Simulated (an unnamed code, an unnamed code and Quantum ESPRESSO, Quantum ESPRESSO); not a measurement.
## Computing U for Mn in MnS

Wanted: U for Mn in MnS without fitting to experiment, with its cost and its spread between recipes.

Method: functionals named at each step; plane waves, U on orthogonalised atomic orbitals unless named otherwise, collinear spin, no spin–orbit coupling, in the unnamed code and Quantum ESPRESSO 7.5.

The database entry behind the starting cell differs from later determinations by our own check (an axis about 0.2 % short against later determinations), so it need not match the best structure at ambient conditions.

### 1. Set-up

It takes space group Fm-3m (No. 225, cubic). Conventional cell: a = 5.209 Å, b = 5.209 Å, c = 5.209 Å, α = 90.00°, β = 90.00°, γ = 90.00°. Mn has 6 S at 2.60 Å nearest. Nearest to S lie 6 Mn at 2.60 Å. Farther neighbours and most contacts between anions are not listed.

Coordinates:

```cif
data_structure
_symmetry_space_group_name_H-M 'P 1'
_symmetry_Int_Tables_number 1
_cell_length_a 3.6833
_cell_length_b 3.6833
_cell_length_c 3.6833
_cell_angle_alpha 60.000
_cell_angle_beta 60.000
_cell_angle_gamma 60.000
_cell_volume 35.33
loop_
_atom_site_label
_atom_site_type_symbol
_atom_site_fract_x
_atom_site_fract_y
_atom_site_fract_z
_atom_site_occupancy
Mn1 Mn 0.00000 0.00000 0.00000 1
S2 S 0.50000 0.50000 0.50000 1
```

### 2. Choosing the state

The response depends on the magnetic state, so a state is chosen first, with a typed U.

3 starts were run under PBE with U = 3.8 eV on Mn d, ortho-atomic projectors, Quantum ESPRESSO with GBRV potentials; the lowest per atom is taken, and its run is shown. Energies are taken at zero occupation width.

Input file pw.in:

```
&control
  calculation = 'scf'
  prefix = 'pw'
  outdir = './tmp/'
  pseudo_dir = './pseudo/'
  verbosity = 'low'
/
&system
  ibrav = 0
  nat = 4
  ntyp = 3
  ecutwfc = 45
  ecutrho = 360
  nbnd = 33
  occupations = 'smearing'
  smearing = 'fd'
  degauss = 0.00367493
  nspin = 2
  starting_magnetization(1) = 0.3000
  starting_magnetization(2) = -0.3000
/
&electrons
  conv_thr = 1.0e-08
  electron_maxstep = 120
  mixing_beta = 0.3
  mixing_mode = 'plain'
/
ATOMIC_SPECIES
  Mn1 54.9380 Mn.upf
  Mn2 54.9380 Mn.upf
  S 32.0600 S.upf
CELL_PARAMETERS angstrom
  0.00000000 2.60450000 2.60450000
  2.60450000 0.00000000 2.60450000
  5.20900000 5.20900000 0.00000000
ATOMIC_POSITIONS crystal
  Mn1 0.00000000 0.00000000 0.00000000
  Mn2 0.00000000 0.00000000 0.50000000
  S 0.50000000 0.50000000 0.25000000
  S 0.50000000 0.50000000 0.75000000
K_POINTS automatic
  8 8 4 0 0 0
HUBBARD {ortho-atomic}
U Mn1-3d 3.8
U Mn2-3d 3.8
```

Command:

```console
$ OMP_NUM_THREADS=1 mpirun -n 4 pw.x -nk 4 -in pw.in > pw.out
```

What it wrote:

```text
Program PWSCF v.7.5 starts
[...]
unit-cell volume          =     476.9026 (a.u.)^3
     number of atoms/cell      =            4
[...]
number of electrons       =        42.00
     number of Kohn-Sham states=           33
     kinetic-energy cutoff     =      45.0000  Ry
     charge density cutoff     =     360.0000  Ry
     scf convergence threshold =      1.0E-08
[...]
Exchange-correlation=  SLA  PW   PBX  PBC
[...]
Hubbard projectors: ortho-atomic
     Hubbard parameters of DFT+U (Dudarev formulation) in eV:
[...]
atomic species   magnetization
[...]
12 Sym. Ops., with inversion, found
[...]
number of k points=    35  Fermi-Dirac smearing, width (Ry)=  0.0037
[...]
Number of occupied Hubbard levels =   10.0000
     Atomic wfc used for Hubbard projectors are orthogonalized
[...]
iteration #  1     ecut=    45.00 Ry     beta= 0.30
[...]
Number of occupied Hubbard levels =   10.0337
     total energy              =    -470.46943123 Ry
     estimated scf accuracy    <       0.99169431 Ry
     total magnetization       =    -0.00 Bohr mag/cell
     absolute magnetization    =     9.37 Bohr mag/cell
     iteration #  2     ecut=    45.00 Ry     beta= 0.30
[...]
total energy              =    -470.64485698 Ry
     estimated scf accuracy    <       0.04366146 Ry
     total magnetization       =     0.00 Bohr mag/cell
[...]
k =-0.1768-0.1768 0.1768 (  2454 PWs)   bands (ev):
[...]
k = 0.1768 0.0000 0.0000 (  2423 PWs)   bands (ev):
[...]
k =-0.0884-0.2652 0.2652 (  2449 PWs)   bands (ev):
[...]
k = 0.1768 0.0000 0.1768 (  2437 PWs)   bands (ev):
[...]
k = 0.0000-0.3536 0.5303 (  2429 PWs)   bands (ev):
[...]
k = 0.0884-0.2652 0.4419 (  2444 PWs)   bands (ev):
[...]
k =-0.7071 0.3536 0.0000 (  2419 PWs)   bands (ev):
[...]
k =-0.3536 0.5303-0.1768 (  2422 PWs)   bands (ev):
[...]
19.0645
          k =-0.5303 0.3536-0.0000 (  2414 PWs)   bands (ev):
[...]
5.7089   6.2447   6.6749   7.8823   8.3409  12.3395  12.9675  13.1032
    13.3038  13.5578  15.3932  15.4370  16.3841  16.5514  17.5260  18.0162
    18.7929
     the Fermi energy is    10.6910 ev
!    total energy              =    -470.66490245 Ry
     estimated scf accuracy    <          7.3E-09 Ry
     smearing contrib. (-TS)   =      -0.00000000 Ry
     internal energy E=F+TS    =    -470.66490245 Ry
     The total energy is F=E-TS. E is the sum of the following terms:
     one-electron contribution =    -265.13868276 Ry
     hartree contribution      =     147.89308033 Ry
     xc contribution           =     -70.52008267 Ry
     ewald contribution        =    -282.98656422 Ry
     Hubbard energy            =       0.08734688 Ry
     total magnetization       =    -0.00 Bohr mag/cell
     absolute magnetization    =     9.46 Bohr mag/cell
     convergence has been achieved in  12 iterations
=------------------------------------------------------------------------------=
   JOB DONE.
=------------------------------------------------------------------------------=
```

Wall time 67 s (4 MPI ranks of Intel Xeon Platinum 8259CL at 2.50GHz (Skylake/Cascade Lake), shared host); peak memory 0.65 GiB; 4.4 min of CPU time.

| start | atoms | final state | energy (meV an atom) |
| --- | --- | --- | --- |
| parallel + | 2 | ferromagnetic | 30.8 |
| compensated q=(0,0,1/2) +− | 4 | antiferromagnetic | 0.0 |
| compensated q=(0,1/2,1/2) +− | 4 | antiferromagnetic | 19.1 |

Spin moment in the sphere by atom:

| atom | spin moment in the sphere (μB) |
| --- | --- |
| Mn1 | 4.42 |
| Mn2 | -4.42 |
| S3 | 0.00 |
| S4 | 0.00 |

### 3. Reference state for the response (PBE, q = 0 alone, QE, GBRV)

The response needs a tightly converged ground state with the Hubbard machinery on and a vanishing or chosen U.

The potential files are GBRV's for PBE; pw.x takes the functional from them.

Changes to pw.in since step 2:

```diff
@@ -18,7 +18,7 @@
   nspin = 2
-  starting_magnetization(1) = 0.3000
-  starting_magnetization(2) = -0.3000
+  starting_magnetization(1) = 0.3267
+  starting_magnetization(2) = -0.3267
 /
 &electrons
-  conv_thr = 1.0e-08
+  conv_thr = 1.0e-11
   electron_maxstep = 120
@@ -41,5 +41,5 @@
 K_POINTS automatic
-  8 8 4 0 0 0
+  6 6 3 0 0 0
 HUBBARD {ortho-atomic}
-U Mn1-3d 3.8
-U Mn2-3d 3.8
+U Mn1-3d 1e-08
+U Mn2-3d 1e-08
```

What it wrote:

```text
[banner, memory and clock lines left out]
Program PWSCF v.7.5 starts
[...]
unit-cell volume          =     476.9026 (a.u.)^3
     number of atoms/cell      =            4
[...]
number of electrons       =        42.00
     number of Kohn-Sham states=           33
     kinetic-energy cutoff     =      45.0000  Ry
     charge density cutoff     =     360.0000  Ry
     scf convergence threshold =      1.0E-11
[...]
Exchange-correlation=  SLA  PW   PBX  PBC
[...]
Hubbard projectors: ortho-atomic
     Hubbard parameters of DFT+U (Dudarev formulation) in eV:
[...]
atomic species   magnetization
[...]
12 Sym. Ops., with inversion, found
[...]
number of k points=    16  Fermi-Dirac smearing, width (Ry)=  0.0037
[...]
Number of occupied Hubbard levels =   10.0000
     Atomic wfc used for Hubbard projectors are orthogonalized
[...]
iteration #  1     ecut=    45.00 Ry     beta= 0.30
[...]
Number of occupied Hubbard levels =   10.0084
     total energy              =    -470.49845186 Ry
     estimated scf accuracy    <       1.19273918 Ry
     total magnetization       =     0.00 Bohr mag/cell
     absolute magnetization    =     8.86 Bohr mag/cell
     iteration #  2     ecut=    45.00 Ry     beta= 0.30
[...]
total energy              =    -470.75745591 Ry
     estimated scf accuracy    <       0.04365717 Ry
[...]
k =-0.4714 0.4714-0.2357 (  2430 PWs)   bands (ev):
[...]
------ SPIN DOWN ----------
          k = 0.0000 0.0000 0.0000 (  2437 PWs)   bands (ev):
[...]
k = 0.1179 0.1179-0.1179 (  2445 PWs)   bands (ev):
[...]
k = 0.2357 0.0000-0.0000 (  2431 PWs)   bands (ev):
[...]
k =-0.0000-0.2357 0.2357 (  2452 PWs)   bands (ev):
[...]
k = 0.1179-0.3536 0.3536 (  2422 PWs)   bands (ev):
[...]
k = 0.1179-0.1179 0.3536 (  2443 PWs)   bands (ev):
[...]
k = 0.2357 0.0000 0.2357 (  2435 PWs)   bands (ev):
[...]
k =-0.5893 0.3536-0.1179 (  2426 PWs)   bands (ev):
[...]
18.4586
          k =-0.4714 0.4714-0.0000 (  2414 PWs)   bands (ev):
[...]
7.5154   7.7107   7.8299   8.7407   9.1396  11.3870  11.4981  11.6986
    11.8090  12.2852  14.2035  15.3329  15.9872  17.2665  18.1867  18.1984
    18.3958
     the Fermi energy is    10.1793 ev
!    total energy              =    -470.77602439 Ry
     estimated scf accuracy    <          9.0E-12 Ry
     smearing contrib. (-TS)   =      -0.00000019 Ry
     internal energy E=F+TS    =    -470.77602420 Ry
     The total energy is F=E-TS. E is the sum of the following terms:
     one-electron contribution =    -265.71155927 Ry
     hartree contribution      =     148.34194955 Ry
     xc contribution           =     -70.41985026 Ry
     ewald contribution        =    -282.98656422 Ry
     Hubbard energy            =       0.00000000 Ry
     total magnetization       =     0.00 Bohr mag/cell
     absolute magnetization    =     8.93 Bohr mag/cell
     convergence has been achieved in  14 iterations
```

It took 50 s on 4 MPI ranks; peak memory 0.59 GiB.

Read from the output:

| Item | Value |
| --- | --- |
| magnetization | 0 μB |
| final state | antiferromagnetic |
| largest moment | 4.167 μB |

### 4. Reference state for the response, fixed occupations (PBE, q = 0 alone, QE, GBRV)

hp.x divides by the density of states at the Fermi energy when occupations are smeared, so a state with whole occupations is run again with fixed ones.

Changes to pw.in since step 3:

```diff
@@ -14,8 +14,5 @@
   nbnd = 33
-  occupations = 'smearing'
-  smearing = 'fd'
-  degauss = 0.00367493
+  occupations = 'fixed'
+  tot_magnetization = 0
   nspin = 2
-  starting_magnetization(1) = 0.3267
-  starting_magnetization(2) = -0.3267
 /
@@ -26,2 +23,4 @@
   mixing_mode = 'plain'
+  startingpot = 'file'
+  startingwfc = 'file'
 /
```

What it wrote:

```text
[banner, memory and clock lines left out]
Program PWSCF v.7.5 starts
[...]
unit-cell volume          =     476.9026 (a.u.)^3
     number of atoms/cell      =            4
[...]
number of electrons       =        42.00 (up:  21.00, down:  21.00)
     number of Kohn-Sham states=           33
     kinetic-energy cutoff     =      45.0000  Ry
     charge density cutoff     =     360.0000  Ry
     scf convergence threshold =      1.0E-11
[...]
Exchange-correlation=  SLA  PW   PBX  PBC
[...]
Hubbard projectors: ortho-atomic
     Hubbard parameters of DFT+U (Dudarev formulation) in eV:
[...]
atomic species   magnetization
[...]
12 Sym. Ops., with inversion, found
[...]
number of k points=    16
[...]
Number of occupied Hubbard levels =   10.8273
     Atomic wfc used for Hubbard projectors are orthogonalized
[...]
iteration #  1     ecut=    45.00 Ry     beta= 0.30
[...]
Number of occupied Hubbard levels =   10.8273
[...]
total energy              =    -470.77602437 Ry
     estimated scf accuracy    <          2.2E-11 Ry
     total magnetization       =    -0.00 Bohr mag/cell
     absolute magnetization    =     8.93 Bohr mag/cell
     iteration #  2     ecut=    45.00 Ry     beta= 0.30
[...]
Magnetic moment per site  (integrated on atomic sphere of radius R)
     atom   1 (R=0.292)  charge= 13.1993  magn=  4.1673
[...]
k =-0.2357 0.4714-0.4714 (  2430 PWs)   bands (ev):
[...]
k = 0.2357 0.0000 0.2357 (  2435 PWs)   bands (ev):
[...]
k =-0.4714 0.4714-0.2357 (  2430 PWs)   bands (ev):
[...]
------ SPIN DOWN ----------
          k = 0.0000 0.0000 0.0000 (  2437 PWs)   bands (ev):
[...]
k = 0.1179 0.1179-0.1179 (  2445 PWs)   bands (ev):
[...]
k = 0.2357 0.0000-0.0000 (  2431 PWs)   bands (ev):
[...]
k =-0.0000-0.2357 0.2357 (  2452 PWs)   bands (ev):
[...]
k = 0.1179-0.3536 0.3536 (  2422 PWs)   bands (ev):
[...]
k = 0.1179-0.1179 0.3536 (  2443 PWs)   bands (ev):
[...]
k = 0.2357 0.0000 0.2357 (  2435 PWs)   bands (ev):
[...]
k =-0.5893 0.3536-0.1179 (  2426 PWs)   bands (ev):
[...]
18.4586
          k =-0.4714 0.4714-0.0000 (  2414 PWs)   bands (ev):
[...]
7.5154   7.7107   7.8299   8.7407   9.1396  11.3870  11.4981  11.6986
    11.8090  12.2852  14.2035  15.3329  15.9872  17.2664  18.1867  18.1984
    18.3958
     highest occupied, lowest unoccupied level (ev):     9.6459   10.7553
!    total energy              =    -470.77602437 Ry
     estimated scf accuracy    <          5.8E-13 Ry
     The total energy is the sum of the following terms:
     one-electron contribution =    -265.71157562 Ry
     hartree contribution      =     148.34196836 Ry
     xc contribution           =     -70.41985289 Ry
     ewald contribution        =    -282.98656422 Ry
     Hubbard energy            =       0.00000000 Ry
     total magnetization       =    -0.00 Bohr mag/cell
     absolute magnetization    =     8.93 Bohr mag/cell
     convergence has been achieved in   2 iterations
```

Elapsed: 11 s, on 4 MPI ranks; peak memory 0.59 GiB.

This step gave:

| Item | Value |
| --- | --- |
| magnetization | 0 μB |
| final state | antiferromagnetic |
| largest moment | 4.167 μB |

### 5. PBE, q = 0 alone, QE, GBRV

The cheapest recipe shifts the site in the one cell. hp.x does this by perturbation theory on a saved ground state with a vanishing U.

Input file hp.in:

```
&inputhp
  prefix = 'pw'
  outdir = './tmp/'
  nq1 = 1, nq2 = 1, nq3 = 1
  conv_thr_chi = 1.0e-06
  iverbosity = 2
/
```

Command:

```console
$ OMP_NUM_THREADS=1 mpirun -n 4 hp.x -nk 4 -in hp.in > hp.out
```

What it wrote:

```text
[banner, memory and clock lines left out]
Program HP v.7.5 starts
[...]
Calculation of Hubbard parameters using the HP code based on DFPT
[...]
Exchange-correlation= PBE
[...]
unit-cell volume          =      476.9026 (a.u.)^3
     number of atoms/cell      =             4
[...]
Input Hubbard parameters (in eV):
[...]
The grid of q-points ( 1, 1, 1)  (  1 q-points ) :
[...]
Calculation for q #   1 = (   0.0000000   0.0000000   0.0000000 )
[...]
G cutoff =  441.7934  (  54843 G-vectors)     FFT grid: ( 45, 45, 90)
     G cutoff =  220.8967  (  19477 G-vectors)  smooth grid: ( 30, 30, 60)
[...]
Atomic wfc used for the projector on the Hubbard manifold are orthogonalized
[...]
atom #  1   q point #   1   iter #   1
      chi:   1  -0.2113085478
      chi:   2   0.0537951348
[...]
atom #  1   q point #   1   iter #   2
      chi:   1  -0.0078901238   residue:    0.2034184240
      chi:   2  -0.0761182682   residue:    0.1299134030
[...]
atom #  1   q point #   1   iter #   3
      chi:   1  -0.0994967054   residue:    0.0916065816
      chi:   2   0.0072919166   residue:    0.0834101848
[...]
atom #  1   q point #   1   iter #   4
      chi:   1  -0.1029049608   residue:    0.0034082554
      chi:   2   0.0036545660   residue:    0.0036373506
[...]
atom #  1   q point #   1   iter #   5
[...]
atom #  1   q point #   1   iter #   6
[...]
atom #  1   q point #   1   iter #  12
[...]
atom #  1   q point #   1   iter #  13
[...]
chi:   2   0.0033895867   residue:    0.0000013652
[...]
atom #  1   q point #   1   iter #  14
      chi:   1  -0.1042191546   residue:    0.0000008650
      chi:   2   0.0033891504   residue:    0.0000004362
[...]
CONVERGENCE HAS BEEN REACHED
[...]
q #   1 =  0.000000000   0.000000000   0.000000000
     Post-processing calculation of Hubbard parameters ...
[...]
```

Run time: 3 min. Hardware: 4 MPI ranks; peak memory 0.67 GiB; 12 min of CPU time.

The response of each shell:

| site | electrons | χ₀ (1/eV) | χ (1/eV) | U (eV) |
| --- | --- | --- | --- | --- |
| Mn (site 1 of hp.x) | 5.414 | -0.2113 | -0.1042 | 4.54 |
| Mn (site 2 of hp.x) | 5.414 | -0.2113 | -0.1042 | 4.54 |

For Mn the on-site elements alone give 1/χ₀ − 1/χ = 4.86 eV, and the program reports 4.54 eV from the full matrices.

Hubbard_parameters.dat:

```text
=-------------------------------------------------------------------------------=

                                 Hubbard U parameters:

       site n.  type  label  spin  new_type  new_label  manifold  Hubbard U (eV)
         1        1   Mn1      1      1         Mn1        3d       4.5449
         2        2   Mn2     -1      1         Mn1        3d       4.5449

  =-------------------------------------------------------------------------------=

          chi0 matrix :
   -0.211309    0.053795

    0.053795   -0.211309

          chi matrix :
   -0.104219    0.003389

    0.003389   -0.104219

        chi0^{-1} matrix :
   -5.060387   -1.288278

   -1.288278   -5.060387

        chi^{-1} matrix :
   -9.605323   -0.312360

   -0.312360   -9.605323

         Hubbard matrix :
    4.544936   -0.975918

   -0.975918    4.544936
```

U on Mn is 4.54 eV. All images of the site are shifted together here, so the value is not converged.

The response is measured on a state that is antiferromagnetic, 4.2 μB.

### 6. SCF at the computed U (PBE+U (4.54 eV, computed), QE, GBRV)

A last run at the computed value shows what it does to the state.

Changes to pw.in since step 4:

```diff
@@ -14,8 +14,11 @@
   nbnd = 33
-  occupations = 'fixed'
-  tot_magnetization = 0
+  occupations = 'smearing'
+  smearing = 'fd'
+  degauss = 0.00367493
   nspin = 2
+  starting_magnetization(1) = 0.3267
+  starting_magnetization(2) = -0.3267
 /
 &electrons
-  conv_thr = 1.0e-11
+  conv_thr = 1.0e-08
   electron_maxstep = 120
@@ -23,4 +26,2 @@
   mixing_mode = 'plain'
-  startingpot = 'file'
-  startingwfc = 'file'
 /
@@ -42,3 +43,3 @@
 HUBBARD {ortho-atomic}
-U Mn1-3d 1e-08
-U Mn2-3d 1e-08
+U Mn1-3d 4.54
+U Mn2-3d 4.54
```

Command:

```console
$ OMP_NUM_THREADS=1 mpirun -n 4 pw.x -nk 4 -in pw.in > pw.out
```

What it wrote:

```text
[banner, memory and clock lines left out]
Program PWSCF v.7.5 starts
[...]
unit-cell volume          =     476.9026 (a.u.)^3
     number of atoms/cell      =            4
[...]
number of electrons       =        42.00
     number of Kohn-Sham states=           33
     kinetic-energy cutoff     =      45.0000  Ry
     charge density cutoff     =     360.0000  Ry
[...]
The total energy is F=E-TS. E is the sum of the following terms:
     one-electron contribution =    -265.03341497 Ry
     hartree contribution      =     147.80745683 Ry
     xc contribution           =     -70.53159978 Ry
     ewald contribution        =    -282.98656422 Ry
     Hubbard energy            =       0.09585114 Ry
     total magnetization       =     0.00 Bohr mag/cell
     absolute magnetization    =     9.52 Bohr mag/cell
     convergence has been achieved in  11 iterations
[key lines of the parts left out:]
!    total energy              =    -470.64827101 Ry
the Fermi energy is    10.6991 ev
```

Run time: 37 s. Hardware: 4 MPI ranks; peak memory 0.6 GiB; 2.5 min of CPU time.

This step gave:

* magnetization: 0 μB
* final state: antiferromagnetic
* largest moment: 4.448 μB

### 7. Reference state for the response (PBE, q-mesh 2×2×1, QE, GBRV)

The response needs a tightly converged ground state with the Hubbard machinery on and a vanishing or chosen U.

Changes to pw.in since step 6:

```diff
@@ -22,3 +22,3 @@
 &electrons
-  conv_thr = 1.0e-08
+  conv_thr = 1.0e-11
   electron_maxstep = 120
@@ -43,3 +43,3 @@
 HUBBARD {ortho-atomic}
-U Mn1-3d 4.54
-U Mn2-3d 4.54
+U Mn1-3d 1e-08
+U Mn2-3d 1e-08
```

What it wrote:

```text
[banner, memory and clock lines left out]
Program PWSCF v.7.5 starts
[...]
unit-cell volume          =     476.9026 (a.u.)^3
     number of atoms/cell      =            4
[...]
number of electrons       =        42.00
     number of Kohn-Sham states=           33
     kinetic-energy cutoff     =      45.0000  Ry
     charge density cutoff     =     360.0000  Ry
[...]
The total energy is F=E-TS. E is the sum of the following terms:
     one-electron contribution =    -265.71155927 Ry
     hartree contribution      =     148.34194955 Ry
     xc contribution           =     -70.41985026 Ry
     ewald contribution        =    -282.98656422 Ry
     Hubbard energy            =       0.00000000 Ry
     total magnetization       =     0.00 Bohr mag/cell
     absolute magnetization    =     8.93 Bohr mag/cell
     convergence has been achieved in  14 iterations
[key lines of the parts left out:]
!    total energy              =    -470.77602439 Ry
the Fermi energy is    10.1793 ev
```

Elapsed: 47 s, on 4 MPI ranks; peak memory 0.58 GiB; 3.1 min of CPU time.

Read from the output:

| Item | Value |
| --- | --- |
| magnetization | 0 μB |
| final state | antiferromagnetic |
| largest moment | 4.167 μB |

(Continued in part 2 of 2.)

[Logs and program files are shortened in this print: banners, set-up blocks, solver, clock and traceback lines can be left out without a mark of their own.]

[Logs are printed without paths, hosts, clocks, repeated set-up lines and the standing remarks that a program may print on its own settings, such as how far it seeks lower states.]

[Hosts, paths, dates, database ids (printed as entryN), source tags and the programs' standing remarks are cut or masked in the printed files.]

[Where a cell is said to come from a database of computed structures, the database is the Materials Project.]
